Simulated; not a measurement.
## Honeycomb BeS monolayer in a perpendicular field

What dipole does a perpendicular field induce in the honeycomb BeS monolayer, and does the gap follow? A positive field points along +c.

Program: an electronic-structure code. Level of theory: plane-wave DFT, PBE-D3(BJ), built-in PAW (set soft_1); PAW set soft_1. Results are calculated unless marked as measured.

### Step 1. Set-up

The cell holds 2 atoms: 1 S and 1 Be. Its edges and angles: a = 3.460 Å, b = 3.460 Å, c = 31.000 Å, α = 90.0°, β = 90.0°, γ = 120.0°. Vacuum lies along c.

### Step 2. Relaxing the slab

The starting cell is a guess, so the in-plane lattice and the atoms are relaxed first, with the slab cut off from its images along the normal.

input.yaml

```yaml
crystal:
  lattice:
    - [3.46, 0.0, 0.0]
    - [-1.73, 2.9964478971, 0.0]
    - [0.0, 0.0, 31.0]
  atoms:
    - { symbol: S, position: [0.6666666667, 0.3333333333, 0.5] }
    - { symbol: Be, position: [0.3333333333, 0.6666666667, 0.5] }
  periodic: [true, true, false]
kpoints:
  mp_grid: { grid: [12, 12, 1] }
hamiltonian:
  xc: pbe
  dispersion: d3bj
  pseudopotentials: { kind: paw, paw: { folder: soft_1 } }
scf:
  occupations: { method: fermi_dirac, width: 0.05 }
  convergence: { dr2_threshold: 1.0e-09 }
relax:
  f_tol: 0.004
  max_steps: 90
  cell: {}
output:
  write_potential: true
  write_density: true
  volumetric_format: npy
```

Command:

```bash
dft run input.yaml --threads 2 --pin off --max-ram 3072MiB --backend cpu --events-out ev --progress --plain --runs-dir out
```

Numbers of over 12 decimals in the logs are rounded to 6 here.

The program printed:

```text
Warning: relax.cell: scf.convergence.dr2_threshold = 1e-9 eV is looser than the 2e-10 eV advised for a relaxation that steers and ends on the stress (1e-10 eV for each atom of the cell: 2). What an SCF threshold leaves in a stress goes as its square root, and in the free energy as the threshold itself, and one threshold admits the most on a small cell: [figures from the program's tests cut] Set scf.convergence.dr2_threshold to 2e-10 eV or tighter. The threshold is an SCF's pass mark: one that does not reach it within its budget of iterations ends unconverged, or closes short of it on a stop that the run arms, and scf.convergence.dr2_threshold's page says what that costs each kind of run
Engine: dft, aarch64-unknown-linux-gnu
Pseudopotentials: kind: paw
Pseudopotential: S, paw, valence charge 6, recommended cutoff 420 eV (normal), soft_1/S.paw
Pseudopotential: Be, paw, valence charge 2, recommended cutoff 420 eV (normal), soft_1/Be.paw
Functional definition: PBE
  parameter kappa = 0.804
  parameter beta = 0.066725
  exchange = pbe_x(kappa = kappa, mu = beta*pi^2/3)
  correlation = pbe_c(beta = beta)
Crystal: 2 atoms, lattice volume = 321.399 Å³
Basis set: ecut = 420 eV, 6217 PW (Γ), exchange–correlation on 48×48×432 points (8 copies of the dense FFT grid, shifted against one another)
Bands: 8, of which v1, the nominal top of the filled ones, is band 4 counted from 1 (3 counted from 0)
Symmetry: 12 space group operations
Space group: P-6m2 (ITA 187), of the structure as read, at distance tolerance 6.8e-5 Å
k-points: 19 of 144 (time reversal used)
Non-local potential: S, projectors of the file, l = 0: 2, l = 1: 2, l = 2: 1
Non-local potential: Be, projectors of the file, l = 0: 2, l = 1: 2, l = 2: 1
PAW form: soft (Blöchl's): semilocal exchange-correlation on the pseudo side does not see the compensation charge
PAW one-centre angular grid: S, 110 points (default); XC on 64 Gauss nodes
PAW one-centre angular grid: Be, 110 points (default); XC on 64 Gauss nodes
Initial density: superposition of atomic densities (neutral atoms: chi_scale 0, normalization atom)
Initial wavefunctions: pseudopotential atomic-orbital guess
Functional: x = pbe(κ = 0.804, μ = 0.219515), c = pbe(β = 0.066725)
SCF iter   1: F=—  HF=-997.125868 eV  |F-HF|=—  |Δ(HF+E_count)|=         —  Δρ=1.56e-2  dr2=1.06e0  ethr=3.10e-3  ⟨swp⟩=16.1  Hψ=2767  notcnv=0
preconditioner: auto → none  [insulator: Δε(μ)=4.814 eV  Ē_g=12.147 eV  σ=0.050 eV  W_gap=1.00  n_scr=14 (ndim 8)  ℏωp=5.9 eV  f_vac=0.820  D(μ)=0.00/eV (n_scr^D=0)  ε∞_Penn≈1.2]
SCF iter   2: F=—  HF=-996.812915 eV  |F-HF|=—  |Δ(HF+E_count)|=   3.13e-1  Δρ=6.75e-3  dr2=1.11e-1  ethr=3.10e-3  ⟨swp⟩=3.5  Hψ=523  notcnv=0
SCF iter   3: F=—  HF=-996.799145 eV  |F-HF|=—  |Δ(HF+E_count)|=   1.38e-2  Δρ=1.95e-3  dr2=1.32e-2  ethr=1.39e-3  ⟨swp⟩=3.5  Hψ=336  notcnv=0
SCF iter   4: F=—  HF=-996.799926 eV  |F-HF|=—  |Δ(HF+E_count)|=   7.81e-4  Δρ=4.15e-4  dr2=4.80e-4  ethr=1.65e-4  ⟨swp⟩=4.3  Hψ=414  notcnv=0
SCF iter   5: F=—  HF=-996.800188 eV  |F-HF|=—  |Δ(HF+E_count)|=   2.61e-4  Δρ=3.68e-5  dr2=4.61e-6  ethr=6.00e-6  ⟨swp⟩=2.7  Hψ=255  notcnv=0
SCF iter   6: F=—  HF=-996.800180 eV  |F-HF|=—  |Δ(HF+E_count)|=   7.98e-6  Δρ=6.59e-6  dr2=9.00e-8  ethr=5.76e-8  ⟨swp⟩=3.2  Hψ=301  notcnv=0
SCF iter   7: F=—  HF=-996.800198 eV  |F-HF|=—  |Δ(HF+E_count)|=   1.83e-5  Δρ=5.09e-7  dr2=5.64e-10  ethr=1.25e-11  ⟨swp⟩=10.8  Hψ=1214  notcnv=0
SCF iter   8: F=-996.800198 eV  HF=-996.800198 eV  |F-HF|=2.23e-11  |Δ(HF+E_count)|=  2.85e-10  Δρ=1.37e-7  dr2=5.14e-11  ethr=7.06e-12  ⟨swp⟩=6.7  Hψ=853  notcnv=0
SCF 1 converged in 8 iterations: F = -996.800198 eV  dr2 = 5.14e-11
  greatest PAW one-centre occupation: 0.843 electrons in one spin orbital (limit 2), on the S atom at site 0 (counted from 0), in its partial waves of l = 0
relax step   1: F+E_penalty+E_count = -996.80019781 eV  Δ(F+E_penalty+E_count) = +0.000e0 eV  max|allowed force component| = 1.110e-16 eV/Å  Δτ_max = 0.0000 Å  P = -0.610 N/m  Ω = 321.399 Å³  fix = [c, alpha, beta]  reactions: c -0.000 N/m  (8 SCF iters, accepted)
Crystal: 2 atoms, lattice volume = 319.910 Å³
Basis set: ecut = 420 eV, 6187 PW (Γ), exchange–correlation on 48×48×432 points (8 copies of the dense FFT grid, shifted against one another)
Initial density: handed on by an earlier stage of this run
Initial wavefunctions: those handed on with the density
iter 1 solved again at ethr=1.33e-6 eV; its pass at ethr=3.10e-3 eV (dr2=1.06e-4 eV) is discarded
SCF iter   1: F=—  HF=-996.801716 eV  |F-HF|=—  |Δ(HF+E_count)|=         —  Δρ=1.61e-4  dr2=1.29e-4  ethr=1.33e-6  ⟨swp⟩=3.8  Hψ=1923  notcnv=0
preconditioner: auto → none  [insulator: Δε(μ)=4.475 eV  Ē_g=11.375 eV  σ=0.050 eV  W_gap=1.00  n_scr=14 (ndim 8)  ℏωp=5.9 eV  f_vac=0.834  D(μ)=0.00/eV (n_scr^D=0)  ε∞_Penn≈1.3]
SCF iter   2: F=—  HF=-996.801665 eV  |F-HF|=—  |Δ(HF+E_count)|=   5.15e-5  Δρ=5.31e-5  dr2=1.28e-5  ethr=1.33e-6  ⟨swp⟩=2.0  Hψ=228  notcnv=0
SCF iter   3: F=—  HF=-996.801651 eV  |F-HF|=—  |Δ(HF+E_count)|=   1.38e-5  Δρ=5.73e-6  dr2=7.15e-8  ethr=1.61e-7  ⟨swp⟩=2.9  Hψ=278  notcnv=0
SCF iter   4: F=—  HF=-996.801665 eV  |F-HF|=—  |Δ(HF+E_count)|=   1.43e-5  Δρ=1.39e-6  dr2=9.52e-9  ethr=8.94e-10  ⟨swp⟩=3.3  Hψ=287  notcnv=0
SCF iter   5: F=-996.801665 eV  HF=-996.801665 eV  |F-HF|=5.56e-11  |Δ(HF+E_count)|=   1.67e-9  Δρ=4.05e-7  dr2=3.67e-10  ethr=1.25e-11  ⟨swp⟩=9.9  Hψ=1140  notcnv=0
SCF 2 converged in 5 iterations: F = -996.801665 eV  dr2 = 3.67e-10
relax step   2: F+E_penalty+E_count = -996.80166528 eV  Δ(F+E_penalty+E_count) = -1.467e-3 eV  max|allowed force component| = 1.863e-16 eV/Å  Δτ_max = 0.0000 Å  P = -0.360 N/m  Ω = 319.910 Å³  energy of the carried Pulay correction = +1.207e-5 eV  fix = [c, alpha, beta]  reactions: c -0.000 N/m  (5 SCF iters, accepted)
Crystal: 2 atoms, lattice volume = 317.785 Å³
Basis set: ecut = 420 eV, 6175 PW (Γ), exchange–correlation on 48×48×432 points (8 copies of the dense FFT grid, shifted against one another)
iter 1 solved again at ethr=2.76e-6 eV; its pass at ethr=3.10e-3 eV (dr2=2.21e-4 eV) is discarded
SCF iter   1: F=—  HF=-996.802548 eV  |F-HF|=—  |Δ(HF+E_count)|=         —  Δρ=2.33e-4  dr2=2.69e-4  ethr=2.76e-6  ⟨swp⟩=3.8  Hψ=1924  notcnv=0
preconditioner: auto → none  [insulator: Δε(μ)=4.473 eV  Ē_g=11.411 eV  σ=0.050 eV  W_gap=1.00  n_scr=14 (ndim 8)  ℏωp=5.9 eV  f_vac=0.834  D(μ)=0.00/eV (n_scr^D=0)  ε∞_Penn≈1.3]
SCF iter   2: F=—  HF=-996.802439 eV  |F-HF|=—  |Δ(HF+E_count)|=   1.09e-4  Δρ=7.67e-5  dr2=2.66e-5  ethr=2.76e-6  ⟨swp⟩=2.0  Hψ=228  notcnv=0
SCF iter   3: F=—  HF=-996.802422 eV  |F-HF|=—  |Δ(HF+E_count)|=   1.64e-5  Δρ=8.31e-6  dr2=1.49e-7  ethr=3.32e-7  ⟨swp⟩=3.0  Hψ=275  notcnv=0
SCF iter   4: F=—  HF=-996.802439 eV  |F-HF|=—  |Δ(HF+E_count)|=   1.61e-5  Δρ=1.68e-6  dr2=1.41e-8  ethr=1.86e-9  ⟨swp⟩=3.3  Hψ=280  notcnv=0
SCF iter   5: F=-996.802438 eV  HF=-996.802438 eV  |F-HF|=1.49e-10  |Δ(HF+E_count)|=   2.44e-9  Δρ=5.42e-7  dr2=6.43e-10  ethr=1.25e-11  ⟨swp⟩=9.5  Hψ=1100  notcnv=0
SCF 3 converged in 5 iterations: F = -996.802438 eV  dr2 = 6.43e-10
  greatest PAW one-centre occupation: 0.844 electrons in one spin orbital (limit 2), on the S atom at site 0 (counted from 0), in its partial waves of l = 0
relax step   3: F+E_penalty+E_count = -996.80243850 eV  Δ(F+E_penalty+E_count) = -7.732e-4 eV  max|allowed force component| = 6.476e-17 eV/Å  Δτ_max = 0.0000 Å  P = +0.009 N/m  Ω = 317.785 Å³  energy of the carried Pulay correction = +2.938e-5 eV  fix = [c, alpha, beta]  reactions: c +0.000 N/m  (5 SCF iters, accepted)
Initial wavefunctions: pseudopotential atomic-orbital guess (no wavefunctions were taken with the density)
iter 1 solved again at ethr=2.58e-6 eV; its pass at ethr=3.10e-3 eV (dr2=2.07e-4 eV) is discarded
SCF iter   1: F=—  HF=-996.802421 eV  |F-HF|=—  |Δ(HF+E_count)|=         —  Δρ=2.96e-6  dr2=6.81e-9  ethr=2.58e-6  ⟨swp⟩=4.7  Hψ=3082  notcnv=0
eigensolver tolerance schedule: the retry pair's looser diagonalisation over-reported the residual by 30321.93 of it (diagonalisation noise at an unbounded share of the residual, at the tolerance the schedule requests for it); recorded, not acted on — ethr = c·dr2/N_el stays at c = 1.0e-1
preconditioner: auto → none  [insulator: Δε(μ)=4.478 eV  Ē_g=11.399 eV  σ=0.050 eV  W_gap=1.00  n_scr=14 (ndim 8)  ℏωp=5.9 eV  f_vac=0.835  D(μ)=0.00/eV (n_scr^D=0)  ε∞_Penn≈1.3]
SCF iter   2: F=—  HF=-996.802410 eV  |F-HF|=—  |Δ(HF+E_count)|=   1.10e-5  Δρ=1.49e-6  dr2=3.74e-9  ethr=8.52e-11  ⟨swp⟩=5.8  Hψ=459  notcnv=0
SCF iter   3: F=-996.802410 eV  HF=-996.802410 eV  |F-HF|=1.98e-9  |Δ(HF+E_count)|=   1.06e-9  Δρ=9.46e-7  dr2=7.52e-10  ethr=1.25e-11  ⟨swp⟩=14.3  Hψ=1529  notcnv=0
the search or the solves at the SCF's close seem to have found levels that the self-consistency loop had missed (the run counts 1). By its estimate they hold under 1e-12 electrons; where the run keeps them, the occupations were computed again with them
SCF 4 converged in 3 iterations: F = -996.802410 eV  dr2 = 7.52e-10
relax step   4: F+E_penalty+E_count = -996.80240957 eV  Δ(F+E_penalty+E_count) = +2.893e-5 eV  max|allowed force component| = 6.476e-17 eV/Å  Δτ_max = 0.0000 Å  P = +0.008 N/m  Ω = 317.785 Å³  fix = [c, alpha, beta]  reactions: c +0.000 N/m  stress off target by 8.20e-3 N/m on what of the cell is left free  SCF on the basis re-selected at this cell (its energy is not comparable with the rows above)  (3 SCF iters)
basis re-selected at this cell: Δ(F+E_penalty+E_count) = +2.893e-5 eV, ΔP = -0.000 N/m vs the last step (what re-selecting the basis moved, of the pressure what is left beyond the Pulay correction that the steps carried, after the strain that the cell walked since its last selection, with what the two solves' SCF thresholds leave and, on support functions, any second-order correction that the steps lacked; it is no m [...]
WARN: The input density's exchange-correlation potential varies sharply where the density is thin. Do not read a vacuum level from v_tot or v_xc, or from such a field of the output density. On a cell that repeats whose density bears no net charge and no dipole along the vacuum's axis use v_es (v_loc + v_h of the components); under efield.dipole_correction with no amplitude use v_es + v_field, which holds any external [...]
SCF converged after 3 iterations
Free energy (F): -996.802410 eV
Harris-Foulkes:  -996.802410 eV  (|F-HF|=1.98e-9)
Internal energy: -996.802410 eV  (E = F + TS)
E sigma→0 (E₀):  -996.802410 eV
Fermi energy:    -4.192667 eV
--- Per-component energies (eV) ---
  E_band       = -86.750451
  E_kinetic    = 126.314339
  E_local      = -4149.491457  (includes V_loc(G=0)·N_el)
  E_nonlocal   = 38.360318
  E_hartree    = 2006.022960
  E_xc         = -108.940778
  E_vxc        = -102.770671  (∫ρ·V_xc dr)
  E_paw        = -667.499852  (= ΣΔE_a)
  E_vpaw       = -11.208901  (= ΣTr[D̂ρ^β])
  E_aug_tail   = -0.000000  (compensation charges beyond the density's cutoff)
  E_ewald      = 1758.677558
  E_disp       = -0.245498  (pairwise vdW)
  E_smearing   = -0.000000  (= −TS)
  E_closure    = 0.000000  (closes the sum)
  Σ components = -996.802410   (vs F -996.802410, Δ=0.00e0)
--- Forces (eV/Å), atoms counted from 1 ---
  atom   1  S      0.00000000    -0.00000000    -0.00000000
  atom   2  Be     0.00000000    -0.00000000    -0.00000000
  max |Σ_I F_I| component: 3.15e-16 eV/Å
--- 2D stress c σ (N/m, compression-positive) ---
        0.008198      -0.000000       0.000000
       -0.000000       0.008198       0.000000
        0.000000       0.000000       0.000000
  P = ½ c Tr σ = 0.0082 N/m
--- Band table (eV; the first three rows and the last of 19) ---
  k-point 0: bands = ["-18.6168", "-8.5076", "-6.9658", "-6.9658", "-1.4125 (-1.4125°)", "-0.2582 (-0.2600°)", "0.1628", "0.1713"]
  k-point 1: bands = ["-18.5607", "-8.4243", "-7.3267", "-7.0958", "-1.2532 (-1.2532°)", "-0.1582 (-0.1598°)", "0.0140", "0.3430"]
  k-point 2: bands = ["-18.3998", "-8.1850", "-8.1809", "-7.4136", "-0.9164 (-0.9164°)", "-0.0974 (-0.0974°)", "0.0989", "0.7128"]
  k-point 18: bands = ["-17.4031", "-10.2893", "-10.1206", "-6.4227", "-1.8069", "1.6680", "3.0784", "3.3132"]
  ° read free of the cell's end (the report's vacuum.weakly_bound_levels)
--- Relaxed structure (3 steps of the walk, 3 accepted, 1 SCFs on fresh bases) ---
  F+E_penalty+E_count = -996.80240957 eV   max|allowed force component| = 6.476e-17 eV/Å   (the final SCF, on the basis selected at the relaxed cell)
  cell:  # Å, volume = 317.7852 Å³
    - [3.440493, 0, 0]
    - [-1.720246, 2.979554, 0]
    - [0, 0, 31.0]
  atoms:
    - { symbol: S, position: [0.666667, 0.333333, 0.5] }
    - { symbol: Be, position: [0.333333, 0.666667, 0.5] }
```

Run time: 12 s. Hardware: 2 threads of Arm Neoverse V1, shared host; peak memory 0.45 GiB.

Relaxation path:

| step | energy less that of the first step (eV) | largest force component (eV/Å) | volume (Å³) |
| --- | --- | --- | --- |
| 1 | 0.0000 | 0.0000 | 321.40 |
| 2 | -0.0015 | 0.0000 | 319.91 |
| 3 | -0.0022 | 0.0000 | 317.79 |
| 4* | -0.0022 | 0.0000 | 317.79 |

Relaxation steps marked * repeat the geometry before them on a plane-wave basis chosen anew for their cell, so energy and pressure can jump there.

The run keeps the 12 symmetry operations that it works with, so distortions that break them were not tested.

| cell as run | before | after | change |
| --- | --- | --- | --- |
| a (Å) | 3.460 | 3.440 | -0.6 % |
| b (Å) | 3.460 | 3.440 | -0.6 % |

The relaxed structure:

```cif
data_structure
_symmetry_space_group_name_H-M 'P 1'
_symmetry_Int_Tables_number 1
_cell_length_a 3.4405
_cell_length_b 3.4405
_cell_length_c 31.0000
_cell_angle_alpha 90.000
_cell_angle_beta 90.000
_cell_angle_gamma 120.000
_cell_volume 317.79
loop_
_atom_site_label
_atom_site_type_symbol
_atom_site_fract_x
_atom_site_fract_y
_atom_site_fract_z
_atom_site_occupancy
S1 S 0.66667 0.33333 0.50000 1
Be2 Be 0.33333 0.66667 0.50000 1
```

Numbers from this step:

```yaml
gap_on_the_k_mesh: 4.478 eV
```

The lattice constant a goes from 3.460 to 3.440 Å.

(Continued in part 2 of 2.)

[Logs are printed without paths, hosts, clocks, repeated set-up lines and the standing remarks that a program may print on its own settings, such as how far it seeks lower states.]

[Hosts, paths, dates, database ids (printed as entryN), source tags and the programs' standing remarks are cut or masked in the printed files.]

[Maps of the electrostatic potential energy from the program leave out the sawtooth potential of an applied field or a dipole correction, so their vacuum need not be flat; planar profiles and work functions include it.]
